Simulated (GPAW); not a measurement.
# carbon nanotube (3, 3); atoms of 3 repeats displaced at random by 0.02 Å r.m.s. along each axis: current against bias, fitted and tested on a withheld row

System: carbon nanotube (3, 3); atoms of 3 repeats displaced at random by 0.02 Å r.m.s. along each axis, 132 C in the cell. Cell as run: a = 12.068, b = 12.068, c = 27.055 Å, angles 90.0, 90.0, 90.0°, 132 atoms. From the study “Conductance along a series: a carbon nanotube (3, 3); atoms of 3 repeats displaced at random”.

Method: GPAW LCAO, PAW setups; Landauer transmission from Green's functions with principal layers (ASE), zero bias; GPAW LCAO, PAW setups; Landauer transmission from Green's functions with principal layers (ASE), zero bias (GPAW 26.7.0). Settings shared by all rows: displacement 0.02 Å, szp(dzp) basis, PBE, grid spacing 0.2 Å, smearing width 0.1 eV, energies (-2, 2, 0.05) eV, broadening 0.0001 eV, 15 k-points along the leads, period 7.37854 Å, temperature 200 K. The geometry was built from estimated bond lengths and not relaxed, so the numbers describe this model structure. The currents use the zero-bias T(E) throughout, which holds only while the bias is small against the distance to the nearest feature.

Current through one cell, from the zero-bias transmission, 0.02. The runs together.

Computed values, one withheld:

| bias (V) | current (μA) |
| --- | --- |
| 0.1 | 15.3 |
| 0.2 | 30.5 |
| 0.5 | 76.2 |
| 1 | ? |
| 1.5 | 228.0 |
| 2 | 354.3 |

Choose a law, fit it, and give the withheld current (bias = 1 V).

**Law.** With a transmission fixed at zero bias and a window split evenly, the current is odd in the bias: the first term is the conductance and the next ones follow the change of the transmission across the window. In symbols, I = c1 V + c3 V³ + c5 V⁵, with current in μA.

**Fit.** Least squares on 5 rows gives c1 = 154.258, c3 = -9.6444 and c5 = 3.8418.

| bias (V) | computed | fit | computed − fit |
| --- | --- | --- | --- |
| 0.1 | 15.3 | 15.42 | -0.12 |
| 0.2 | 30.5 | 30.78 | -0.28 |
| 0.5 | 76.2 | 76.04 | 0.16 |
| 1.5 | 228.0 | 228.01 | -0.01 |
| 2 | 354.3 | 354.30 | 0.00 |

In this fit the linear term is a conductance of 1.99 G₀ (G₀ = 77.48 μS).

**Prediction.** At bias = 1 V the law predicts 148.46 μA. The computed value is 152.1 μA, 3.64 above the prediction (2.5 % of it). The row lies between fitted rows, so this is an interpolation. The miss is 24 times the rms residual of the fit, 0.15.

Measured cost: 15 min on 1 thread of Arm Neoverse V1, shared host (GPAW, transmission, PBE, LCAO, C, 132 atoms, k-mesh 1×1×3, basis szp(dzp), transverse mesh 1×1).

[Hosts, paths, dates, database ids (printed as entryN), source tags and the programs' standing remarks are cut or masked in the printed files.]
